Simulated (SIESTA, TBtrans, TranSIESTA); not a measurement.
# Green-function transport: Mo chain with an N atom bridging one bond (relaxed at zero bias, lead layers held), part 5 of 5

Aim: the current through Mo chain with an N atom bridging one bond (relaxed at zero bias, lead layers held) as the bias grows, with the potential solved under bias. The current runs along the third cell vector; the first and last atoms are layers of the leads.

SIESTA 5.4.2, TranSIESTA 5.4.2 and TBtrans 5.4.2; LDA, numerical atomic orbitals (DZP), PseudoDojo norm-conserving files converted to PSML; Green functions with half-infinite leads (the session's first sound run).

So far. Step 14 (Transmission and current under bias, case first run …): The current is 158 μA for both spins, so I/V is 1.36 G0. TBtrans prints one spin, half of that. Step 16 (The open system under bias, case bias reversed, bias …): The open region is not held to a fixed charge; it ends 0.046 electron over neutrality, which can shift levels.

## (17) Transmission and current under bias, case bias reversed, bias -0.25 V

This step: LDA, numerical atomic orbitals (DZP), PseudoDojo norm-conserving files converted to PSML; open system by non-equilibrium Green functions (TBtrans 5.4.2).

File TBT.fdf:

```
TS.Voltage -0.25 eV
%block TBT.k
  1 0 0 0.0
  0 1 0 0.0
  0 0 1 0.0
%endblock TBT.k
%block TBT.Contour.line
  from -2.0125 eV to 2.0125 eV
  delta 0.025 eV
  method mid-rule
%endblock TBT.Contour.line
TBT.T.Bulk true
TBT.DOS.Gf true
TBT.T.Eig 3
TBT.Elecs.Eta 0.0001 eV
TBT.DOS.A true
TBT.Current.Orb true
%include DEV.fdf
```

Started as:

```
$ OMP_NUM_THREADS=1 mpirun -n 4 tbtrans TBT.fdf > reverse.tbt-0.25.out
```

What it wrote:

```text
[set-up: chosen lines alone; mixer, timer, moment and ruler lines and repeats of a warning are left out throughout]
                           *  WELCOME TO TBtrans  *
reinit: Reading from file TBT.fdf
reinit: System Label: DEV
tbt: Number of transport k-points = 1
tbt: Electronic temperature (reference)             =  300.0000 K
tbt: Voltage                                        =   -0.2500 Volts
tbt:           >> Electrodes <<
tbt: >> Left
tbt:   Chemical shift                               =   -0.125000 eV
tbt:   Electronic temperature                       =  300.000000 K
[...]
tbt:   Chemical shift                               =    0.125000 eV
tbt:   Electronic temperature                       =  300.000000 K
tbt:   Electrode self-energy imaginary Eta          =  0.1000E-03 eV
ts:              >> TBtrans contour <<
 Left principal cell is perfect!
 Right principal cell is perfect!
Region (5): [A]-device
  [ 5 -- 9 ]
  [ 1 -- 4 ]
  [ 5 -- 9 ]
  [ 10 -- 13 ]
  [ 5 -- 9 ]
Region (2): [TRI] device region
tbt: [memory] sum of electrode and sparse: 1.232 MB
tbt: Estimated file size of DEV.TBT.nc: 4.616 MB
[...]
Currents (ensure entire Fermi function window):
Left -> Right, V [V] / I [A]: -.250000     V / -.139422E-04 A
Left -> Right, V [V] / P [W]: -.250000     V / -.193929E-05 W
```

Elapsed: 2.9 s, on 4 MPI ranks of Arm Neoverse V1, shared host; peak memory 0.21 GiB.

One spin; bias -0.25 V. Table of transmission by energy, zero at the mean Fermi level:

```tsv
energy (eV)	transmission
-2.000	0.784
-1.800	0.385
-1.600	0.448
-1.400	1.08
-1.200	1.13
-1.000	1.38
-0.800	1.15
-0.675	1.63
-0.600	1.14
-0.400	1.07
-0.200	1.13
0.000	1.36
0.200	2.26
0.400	1.86
0.600	2.48
0.750	2.98
0.800	2.94
1.000	2.34
1.200	1.59
1.275	2.17
1.400	1.50
1.525	1.83
1.600	1.33
1.800	0.889
2.000	0.668
```

The current is -27.9 μA for both spins, so I/V is 1.44 G0. TBtrans prints one spin, half of that. By hand: Landauer's sum over the window from -0.125 to 0.125 eV: T at five even points is 1.18, 1.25, 1.36, 1.55, 1.90, Simpson's rule gives a mean of 1.42, and I ≈ 77.48 µS × 1.42 × -0.25 V = -27.5 μA, with sharp Fermi edges.

## (18) Transmission and current under bias, case bias reversed, bias -0.5 V

The self-consistent run for this step, of the same form as before, is left out; it ended after 19 cycles with 0.047 electron out of balance.

Changes to TBT.fdf since step 17:

```diff
@@ -1,2 +1,2 @@
-TS.Voltage -0.25 eV
+TS.Voltage -0.5 eV
 %block TBT.k
```

Started as:

```
$ OMP_NUM_THREADS=1 mpirun -n 4 tbtrans TBT.fdf > reverse.tbt-0.5.out
```

What it wrote:

```text
[set-up: chosen lines alone; mixer, timer, moment and ruler lines and repeats of a warning are left out throughout]
                           *  WELCOME TO TBtrans  *
reinit: Reading from file TBT.fdf
reinit: System Label: DEV
tbt: Number of transport k-points = 1
tbt: Electronic temperature (reference)             =  300.0000 K
tbt: Voltage                                        =   -0.5000 Volts
tbt:           >> Electrodes <<
tbt: >> Left
tbt:   Chemical shift                               =   -0.250000 eV
tbt:   Electronic temperature                       =  300.000000 K
[...]
tbt:   Chemical shift                               =    0.250000 eV
tbt:   Electronic temperature                       =  300.000000 K
tbt:   Electrode self-energy imaginary Eta          =  0.1000E-03 eV
ts:              >> TBtrans contour <<
 Left principal cell is perfect!
 Right principal cell is perfect!
Region (5): [A]-device
  [ 5 -- 9 ]
  [ 1 -- 4 ]
  [ 5 -- 9 ]
  [ 10 -- 13 ]
  [ 5 -- 9 ]
Region (2): [TRI] device region
tbt: [memory] sum of electrode and sparse: 1.232 MB
tbt: Estimated file size of DEV.TBT.nc: 4.616 MB
[...]
Currents (ensure entire Fermi function window):
Left -> Right, V [V] / I [A]: -.500000     V / -.267456E-04 A
Left -> Right, V [V] / P [W]: -.500000     V / -.754215E-05 W
```

The job ended after 2.9 s (4 MPI ranks; peak memory 0.21 GiB).

One spin; bias -0.5 V. Transmission against energy, zero at the mean Fermi level:

```tsv
energy (eV)	transmission
-2.000	0.885
-1.900	0.539
-1.800	0.497
-1.700	0.550
-1.600	0.574
-1.500	0.591
-1.400	0.623
-1.300	1.29
-1.200	1.17
-1.100	1.16
-1.000	1.44
-0.950	1.62
-0.900	1.36
-0.800	1.12
-0.700	1.08
-0.600	1.12
-0.550	1.77
-0.500	1.11
-0.400	1.07
-0.300	1.07
-0.200	1.10
-0.100	1.15
0.000	1.25
0.100	1.44
0.200	1.89
0.275	2.31
0.300	2.26
0.400	1.92
0.500	2.01
0.600	2.31
0.700	2.73
0.800	3.06
0.825	3.08
0.900	2.92
1.000	2.52
1.100	1.35
1.175	2.45
1.200	2.36
1.300	1.89
1.400	1.54
1.500	1.26
1.600	0.648
1.700	1.20
1.800	0.906
1.900	0.515
2.000	0.543
```

The current is -53.5 μA for both spins, so I/V is 1.38 G0. TBtrans prints one spin, half of that.

## (19) The open system under bias, case bias reversed, bias -0.75 V

This step: LDA, numerical atomic orbitals (DZP), PseudoDojo norm-conserving files converted to PSML; open system by non-equilibrium Green functions (TranSIESTA 5.4.2).

The bias moves on to -0.75 V from the last converged density.

File DEV.fdf:

```
SystemLabel DEV
NumberOfAtoms 13
NumberOfSpecies 2
%block ChemicalSpeciesLabel
  1 42 Mo
  2 7 N
%endblock ChemicalSpeciesLabel
LatticeConstant 1.0 Ang
%block LatticeVectors
  9.000000 0.000000 0.000000
  0.000000 9.000000 0.000000
  0.000000 0.000000 27.200000
%endblock LatticeVectors
AtomicCoordinatesFormat Ang
%block AtomicCoordinatesAndAtomicSpecies
  4.500000 4.500000 1.125000 1
  4.500000 4.500000 3.375000 1
  4.500000 4.500000 5.625000 1
  4.500000 4.500000 7.875000 1
  4.254955 4.500002 9.896245 1
  4.499049 4.499999 12.540724 1
  6.069697 4.500001 13.600246 2
  4.499148 4.500001 14.662863 1
  4.255381 4.500001 17.303120 1
  4.500000 4.500000 19.325000 1
  4.500000 4.500000 21.575000 1
  4.500000 4.500000 23.825000 1
  4.500000 4.500000 26.075000 1
%endblock AtomicCoordinatesAndAtomicSpecies
XC.Functional LDA
XC.Authors PW92
PAO.BasisSize DZP
PAO.EnergyShift 0.01 Ry
PAO.SplitNorm 0.15
Mesh.Cutoff 300 Ry
ElectronicTemperature 300 K
Spin non-polarized
MaxSCFIterations 120
SCF.MustConverge true
SCF.DM.Tolerance 0.002
SCF.H.Tolerance 0.03 eV
TS.SCF.DM.Tolerance 0.0001
TS.SCF.H.Tolerance 3.675e-04 Ry
SCF.Mixer.Method Pulay
SCF.Mixer.Weight 0.1
SCF.Mixer.History 4
WriteMullikenPop 1
%block kgrid.MonkhorstPack
  1 0 0 0.0
  0 1 0 0.0
  0 0 6 0.0
%endblock kgrid.MonkhorstPack
%block TS.Elecs
  Left
  Right
%endblock TS.Elecs
%block TS.Elec.Left
  HS ELEC.TSHS
  DM-init bulk
  chemical-potential Left
  semi-inf-direction -A3
  electrode-position 1
  bulk true
  Eta 0.0001 eV
  Out-of-core true
  tbt.Out-of-core false
%endblock TS.Elec.Left
%block TS.Elec.Right
  HS ELEC.TSHS
  DM-init bulk
  chemical-potential Right
  semi-inf-direction +A3
  electrode-position end -1
  bulk true
  Eta 0.0001 eV
  Out-of-core true
  tbt.Out-of-core false
%endblock TS.Elec.Right
%block TS.ChemPots
  Left
  Right
%endblock TS.ChemPots
%block TS.ChemPot.Left
  mu V/2
  contour.eq
    begin
      C-Left
      T-Left
    end
%endblock TS.ChemPot.Left
%block TS.Contour.C-Left
  part circle
  from -80.0 eV + V/2 to -10 kT + V/2
  points 40
  method g-legendre
%endblock TS.Contour.C-Left
%block TS.Contour.T-Left
  part tail
  from prev to inf
  points 10
  method g-fermi
%endblock TS.Contour.T-Left
%block TS.ChemPot.Right
  mu -V/2
  contour.eq
    begin
      C-Right
      T-Right
    end
%endblock TS.ChemPot.Right
%block TS.Contour.C-Right
  part circle
  from -80.0 eV - V/2 to -10 kT - V/2
  points 40
  method g-legendre
%endblock TS.Contour.C-Right
%block TS.Contour.T-Right
  part tail
  from prev to inf
  points 10
  method g-fermi
%endblock TS.Contour.T-Right
TS.Elecs.Neglect.Principal true
TS.Contours.Eq.Pole 2.5 eV
%block TS.Contours.nEq
  neq
%endblock TS.Contours.nEq
%block TS.Contour.nEq.neq
  part line
  from -|V|/2 - 5 kT to |V|/2 + 5 kT
  delta 0.02 eV
  method mid-rule
%endblock TS.Contour.nEq.neq
SaveElectrostaticPotential true
DM.UseSaveDM true
SolutionMethod transiesta
TS.Voltage -0.75 eV
TS.SCF.dQ.Converge false
TS.Contours.nEq.Eta 0.005 eV
```

Started as:

```
$ OMP_NUM_THREADS=1 mpirun -n 4 siesta DEV.fdf > reverse.scf-0.75.out
```

What it wrote:

```text
[...]
initatomlists: Number of atoms, orbitals, and projectors:     13   241   224
siesta: k-grid: Number of k-points = 4
ts: Voltage                                         =   -0.7500 Volts
Attempting to read DM, EDM from TSDE file... Succeeded...
InitMesh: MESH = 96 x 96 x 288 = 2654208
[...]
iscf     Eharris(eV)        E_KS(eV)     FreeEng(eV)     dDmax    Ef(eV) dHmax(eV)
[...]
ts-scf:   21   -29929.011668   -29929.022210   -29929.022210  0.000211 -4.100797  0.003749
ts-q:    60.164    54.903     0.957    54.903     1.023  0.477E-01
[...]
ts-q:    60.164    54.903     0.957    54.903     1.023  0.475E-01
ts-scf:   24   -29929.022111   -29929.023075   -29929.023075  0.000042 -4.100797  0.001440
[...]
SCF Convergence by DM+H criterion
max |DM_out - DM_in|         :     0.0000416205
max |H_out - H_in|      (eV) :     0.0014399564
     Q(TS) - Q(dev)          :     0.0474845832
SCF cycle converged after 24 iterations
Total charge                  [Q]  :    173.04748
Excess charge                [dQ]  :  4.74846E-02
siesta:         Total =  -23185.254075
siesta:         Fermi =      -4.100797
dhscf: Vacuum level (max, mean) =    0.605851    0.009197 eV
Job completed
```

Elapsed: 21 s, on 4 MPI ranks; peak memory 1 GiB.

The potential energy less that at 0 V, bias -0.75 V oscillates, so the rows of the table below give means over windows of 1 Å about each position, cut where the curve ends. Its maxima inside the range that stand out by 2 % of the span (Å: eV): 5.7: -0.321, 8.9: -0.293, 12.8: 0.189, 14.7: 0.238, 17.5: 0.347, 19.3: 0.354. Its minima: 7.9: -0.371, 9.7: -0.350, 13.7: 0.123, 15.8: 0.184, 18.3: 0.296, 20.8: 0.316.

Electrostatic, mean over the points within 1.5 Å of the atoms' projections. Table of potential energy less that at 0 V, bias -0.75 V by z; means over each step:

```tsv
z (Å)	potential energy less that at 0 V, bias -0.75 V (eV)
0	-0.372
1	-0.363
2	-0.352
3	-0.340
4	-0.330
5	-0.323
6	-0.323
7	-0.336
8	-0.358
9	-0.309
10	-0.324
11	-0.170
12	0.0667
13	0.169
14	0.151
15	0.215
16	0.198
17	0.307
18	0.316
19	0.337
20	0.328
21	0.317
22	0.322
23	0.330
24	0.341
25	0.352
26	0.363
27	0.373
```

The open region is not held to a fixed charge; it ends 0.048 electron over neutrality, which can shift levels.

## (20) Transmission and current under bias, case bias reversed, bias -0.75 V

This step: LDA, numerical atomic orbitals (DZP), PseudoDojo norm-conserving files converted to PSML; open system by non-equilibrium Green functions (TBtrans 5.4.2).

Changes to TBT.fdf since step 18:

```diff
@@ -1,2 +1,2 @@
-TS.Voltage -0.5 eV
+TS.Voltage -0.75 eV
 %block TBT.k
```

Started as:

```
$ OMP_NUM_THREADS=1 mpirun -n 4 tbtrans TBT.fdf > reverse.tbt-0.75.out
```

What it wrote:

```text
[set-up: chosen lines alone; mixer, timer, moment and ruler lines and repeats of a warning are left out throughout]
                           *  WELCOME TO TBtrans  *
reinit: Reading from file TBT.fdf
reinit: System Label: DEV
tbt: Number of transport k-points = 1
tbt: Electronic temperature (reference)             =  300.0000 K
tbt: Voltage                                        =   -0.7500 Volts
tbt:           >> Electrodes <<
tbt: >> Left
tbt:   Chemical shift                               =   -0.375000 eV
tbt:   Electronic temperature                       =  300.000000 K
[...]
tbt:   Chemical shift                               =    0.375000 eV
tbt:   Electronic temperature                       =  300.000000 K
tbt:   Electrode self-energy imaginary Eta          =  0.1000E-03 eV
ts:              >> TBtrans contour <<
 Left principal cell is perfect!
 Right principal cell is perfect!
Region (5): [A]-device
  [ 5 -- 9 ]
  [ 1 -- 4 ]
  [ 5 -- 9 ]
  [ 10 -- 13 ]
  [ 5 -- 9 ]
Region (2): [TRI] device region
tbt: [memory] sum of electrode and sparse: 1.232 MB
tbt: Estimated file size of DEV.TBT.nc: 4.616 MB
[...]
Currents (ensure entire Fermi function window):
Left -> Right, V [V] / I [A]: -.750000     V / -.394826E-04 A
Left -> Right, V [V] / P [W]: -.750000     V / -.168211E-04 W
```

The job ended after 2.9 s (4 MPI ranks; peak memory 0.21 GiB).

One spin; bias -0.75 V. The transmission by energy, zero at the mean Fermi level:

```tsv
energy (eV)	transmission
-2.000	1.03
-1.900	0.778
-1.800	0.704
-1.700	0.680
-1.600	0.676
-1.500	0.679
-1.400	0.675
-1.300	0.662
-1.200	1.18
-1.150	1.57
-1.100	1.37
-1.000	1.23
-0.900	1.55
-0.875	1.61
-0.800	1.18
-0.700	1.06
-0.600	1.04
-0.500	1.08
-0.425	2.11
-0.400	1.04
-0.300	1.06
-0.200	1.08
-0.100	1.12
0.000	1.18
0.100	1.30
0.200	1.52
0.300	2.01
0.375	2.36
0.400	2.31
0.500	2.05
0.600	2.21
0.700	2.57
0.800	3.02
0.900	3.27
1.000	2.46
1.100	2.52
1.200	2.29
1.300	1.93
1.400	1.60
1.500	1.33
1.600	1.11
1.700	0.862
1.800	0.642
1.900	0.561
2.000	0.579
```

The current is -79.0 μA for both spins, so I/V is 1.36 G0. TBtrans prints one spin, half of that.

## (21) Comparing the runs

The runs compared:

```tsv
bias (V)	current (A, both spins)
-0.75	-7.90e-5
-0.5	-5.35e-5
-0.25	-2.79e-5
0.25	2.80e-5
0.5	5.37e-5
0.75	7.93e-5
1	1.07e-4
1.25	1.36e-4
1.5	1.58e-4
```

The runs together. The transmission by energy, zero at the mean Fermi level:

```tsv
energy (eV)	-0.75	-0.25	0.25	0.75	1	1.5
-2.000	1.03	0.784	0.781	1.01	1.45	1.19
-1.800	0.704	0.385	0.386	0.698	0.868	1.24
-1.600	0.676	0.448	0.444	0.672	0.763	0.905
-1.400	0.675	1.08	1.09	0.669	0.740	0.929
-1.200	1.18	1.13	1.13	1.17	0.721	0.798
-1.150	1.57	1.12	1.12	1.57	0.749	0.742
-1.000	1.23	1.38	1.37	1.24	1.16	0.421
-0.875	1.61	1.23	1.23	1.59	1.29	0.520
-0.800	1.18	1.15	1.15	1.17	1.44	1.56
-0.600	1.04	1.14	1.14	1.04	1.01	0.980
-0.425	2.11	1.07	1.07	2.14	1.05	0.980
-0.400	1.04	1.07	1.07	1.04	1.08	0.983
-0.200	1.08	1.13	1.13	1.08	1.05	1.08
0.000	1.18	1.36	1.36	1.19	1.14	1.07
0.200	1.52	2.26	2.25	1.53	1.38	1.24
0.375	2.36	1.83	1.83	2.35	2.04	1.54
0.400	2.31	1.86	1.86	2.29	2.20	1.62
0.600	2.21	2.48	2.48	2.21	2.25	2.20
0.750	2.79	2.98	2.97	2.80	2.77	1.91
0.800	3.02	2.94	2.93	3.02	3.08	1.91
0.900	3.27	2.65	2.65	3.25	2.18	2.12
1.000	2.46	2.34	2.34	2.46	2.37	2.36
1.200	2.29	1.59	1.58	2.28	2.29	2.55
1.275	2.02	2.17	2.17	2.01	2.07	2.43
1.400	1.60	1.50	1.50	1.60	1.67	1.09
1.600	1.11	1.33	1.33	1.11	1.08	0.735
1.800	0.642	0.889	0.888	0.644	0.545	0.671
2.000	0.579	0.668	0.669	0.580	0.627	0.789
```

## (22) Current against voltage, case bias reversed

This step: LDA, numerical atomic orbitals (DZP), PseudoDojo norm-conserving files converted to PSML; open system by non-equilibrium Green functions (SIESTA post-processed).

The current through one cell, both spins by bias:

```tsv
bias (V)	self-consistent (μA)	from the zero-bias transmission (μA)
0.000	0	0
-0.250	-27.9	-30.2
-0.500	-53.5	-61.1
-0.750	-79.0	-89.4
```

## (23) Self-consistent junction, 0 V: split = 0.1

This step: LDA, numerical atomic orbitals (DZP), PseudoDojo norm-conserving files converted to PSML; open system by non-equilibrium Green functions (TranSIESTA 5.4.2).

Changed here: split 0.1. The split norm shapes the second zeta. The electrode was run again at this level first.

Changes to DEV.fdf since step 19:

```diff
@@ -33,3 +33,3 @@
 PAO.EnergyShift 0.01 Ry
-PAO.SplitNorm 0.15
+PAO.SplitNorm 0.1
 Mesh.Cutoff 300 Ry
@@ -37,3 +37,3 @@
 Spin non-polarized
-MaxSCFIterations 120
+MaxSCFIterations 200
 SCF.MustConverge true
@@ -42,6 +42,6 @@
 TS.SCF.DM.Tolerance 0.0001
-TS.SCF.H.Tolerance 3.675e-04 Ry
+TS.SCF.H.Tolerance 2.205e-04 Ry
 SCF.Mixer.Method Pulay
 SCF.Mixer.Weight 0.1
-SCF.Mixer.History 4
+SCF.Mixer.History 10
 WriteMullikenPop 1
@@ -136,3 +136,3 @@
 SolutionMethod transiesta
-TS.Voltage -0.75 eV
+TS.Voltage 0 eV
 TS.SCF.dQ.Converge false
```

Started as:

```
$ OMP_NUM_THREADS=1 mpirun -n 4 siesta DEV.fdf > main.v0.scf0.out
```

What it wrote:

```text
[...]
initatomlists: Number of atoms, orbitals, and projectors:     13   241   224
siesta: k-grid: Number of k-points = 4
ts: Voltage                                         =    0.0000 Volts
Attempting to read DM, EDM from TSDE file... Failed...
Attempting to read DM from file... Failed...
InitMesh: MESH = 96 x 96 x 288 = 2654208
[...]
iscf     Eharris(eV)        E_KS(eV)     FreeEng(eV)     dDmax    Ef(eV) dHmax(eV)
[...]
ts-scf:   14   -29927.677328   -29927.602252   -29927.602252  0.005419 -4.095811  0.005707
[...]
ts-q:    60.201    54.896     0.973    54.896     0.972  0.419E-01
ts-scf:   17   -29927.634919   -29927.634357   -29927.634357  0.000034 -4.095811  0.002078
[...]
SCF Convergence by DM+H criterion
max |DM_out - DM_in|         :     0.0000344493
max |H_out - H_in|      (eV) :     0.0020776884
     Q(TS) - Q(dev)          :     0.0419229302
SCF cycle converged after 17 iterations
Total charge                  [Q]  :    173.04192
Excess charge                [dQ]  :  4.19229E-02
siesta:         Total =  -23185.198413
siesta:         Fermi =      -4.095811
dhscf: Vacuum level (max, mean) =    0.481585   -0.017243 eV
Job completed
```

It took 23 s on 4 MPI ranks; peak memory 1.1 GiB.

This step gave:

```
excess charge of the open region : 0.0419 e
```

The open region is not held to a fixed charge; it ends 0.042 electron over neutrality, which can shift levels. The largest force on an atom between the electrode layers and over 3 Å from them is 0.48 eV/Å.

## (24) Transmission at zero bias: split = 0.1

This step: LDA, numerical atomic orbitals (DZP), PseudoDojo norm-conserving files converted to PSML; open system by non-equilibrium Green functions (TBtrans 5.4.2).

Changes to TBT.fdf since step 20:

```diff
@@ -1,2 +1,2 @@
-TS.Voltage -0.75 eV
+TS.Voltage 0 eV
 %block TBT.k
```

Started as:

```
$ OMP_NUM_THREADS=1 mpirun -n 4 tbtrans TBT.fdf > main.v0.tbt0.out
```

What it wrote:

```text
[set-up: chosen lines alone; mixer, timer, moment and ruler lines and repeats of a warning are left out throughout]
                           *  WELCOME TO TBtrans  *
reinit: Reading from file TBT.fdf
reinit: System Label: DEV
tbt: Number of transport k-points = 1
tbt: Electronic temperature (reference)             =  300.0000 K
tbt: No applied bias
tbt:           >> Electrodes <<
tbt: >> Left
tbt:   Chemical shift                               =    0.000000 eV
tbt:   Electronic temperature                       =  300.000000 K
[...]
tbt:   Chemical shift                               =    0.000000 eV
tbt:   Electronic temperature                       =  300.000000 K
tbt:   Electrode self-energy imaginary Eta          =  0.1000E-03 eV
ts:              >> TBtrans contour <<
 Left principal cell is perfect!
 Right principal cell is perfect!
Region (5): [A]-device
  [ 5 -- 9 ]
  [ 1 -- 4 ]
  [ 5 -- 9 ]
  [ 10 -- 13 ]
  [ 5 -- 9 ]
Region (2): [TRI] device region
tbt: [memory] sum of electrode and sparse: 1.232 MB
tbt: Estimated file size of DEV.TBT.nc: 4.618 MB
[...]
Currents (ensure entire Fermi function window):
Left -> Right, V [V] / I [A]:  0.00000     V /  0.00000     A
Left -> Right, V [V] / P [W]:  0.00000     V /  0.00000     W
```

Run time: 2.9 s. Hardware: 4 MPI ranks; peak memory 0.22 GiB.

This step gave:

- transmission at the Fermi level: 1.470
- conductance: 1.508 G₀
- thermopower: -17.79 μV/K

One spin. Table of transmission by energy, zero at the Fermi level:

```tsv
energy (eV)	transmission
-2.000	0.738
-1.800	0.406
-1.600	0.149
-1.400	1.18
-1.200	1.12
-1.050	1.43
-1.000	1.24
-0.800	2.76
-0.600	1.11
-0.400	1.07
-0.200	1.15
0.000	1.47
0.150	2.24
0.200	2.00
0.400	1.90
0.600	2.60
0.725	2.95
0.800	2.83
1.000	2.26
1.200	1.65
1.400	2.33
1.600	1.20
1.800	0.852
2.000	0.711
```

The conductance is 1.51 G0, 0.59 % over that of the case first run. The largest eigenchannels at the Fermi level pass 0.81, 0.39 and 0.18; of T(E_F) = 1.47, 0.095 runs in channels that were not listed.

## (25) The I-V curve, case split 0.1

This step: LDA, numerical atomic orbitals (DZP), PseudoDojo norm-conserving files converted to PSML; open system by non-equilibrium Green functions (SIESTA post-processed).

Table of current through one cell, both spins by bias:

```tsv
bias (V)	self-consistent (μA)	from the zero-bias transmission (μA)
0.000	0	0
0.250	28.1	30.4
0.500	53.8	61.2
```

## (26) Outcome

| Quantity | Value |
| --- | --- |
| conductance, first run | 1.50 G₀ |
| conductance, split 0.1 | 1.51 G₀ |
| largest force component left on a free atom in the relaxation shown, at its settings | 0.0416 eV/Å |
| current at 1.5 V, first run | 158 μA |
| current at -0.75 V, bias reversed | -79.0 μA |
| current at 0.5 V, split 0.1 | 53.8 μA |

**Reading.** The junction conducts 1.50 G0 at zero bias and carries 158 μA at 1.5 V. At ±0.75 V the two polarities carry the same current, as the symmetry of the junction demands. In the case first run the junction passes 25 % of what the lead's channels allow. At 1.5 V the self-consistent current is 0.82 times what the zero-bias transmission gives. No spin polarisation was allowed, although thin structures of Mo can carry moments. The leads are evenly spaced chains of single atoms, an idealisation: real ones can dimerise or buckle, and some carry moments. Of the session's 35 records, 12 are not shown: repeated electrode runs and relaxations, cycles of the same form as earlier ones, some side tests of settings, or summaries that rest on unsound runs.

[Logs are printed without paths, hosts, clocks, repeated set-up lines and the standing remarks that a program may print on its own settings, such as how far it seeks lower states.]

[Hosts, paths, dates, database ids (printed as entryN), source tags and the programs' standing remarks are cut or masked in the printed files.]

[The hand estimate by Mott's formula is printed only where it lies within 25 % of the full integral.]
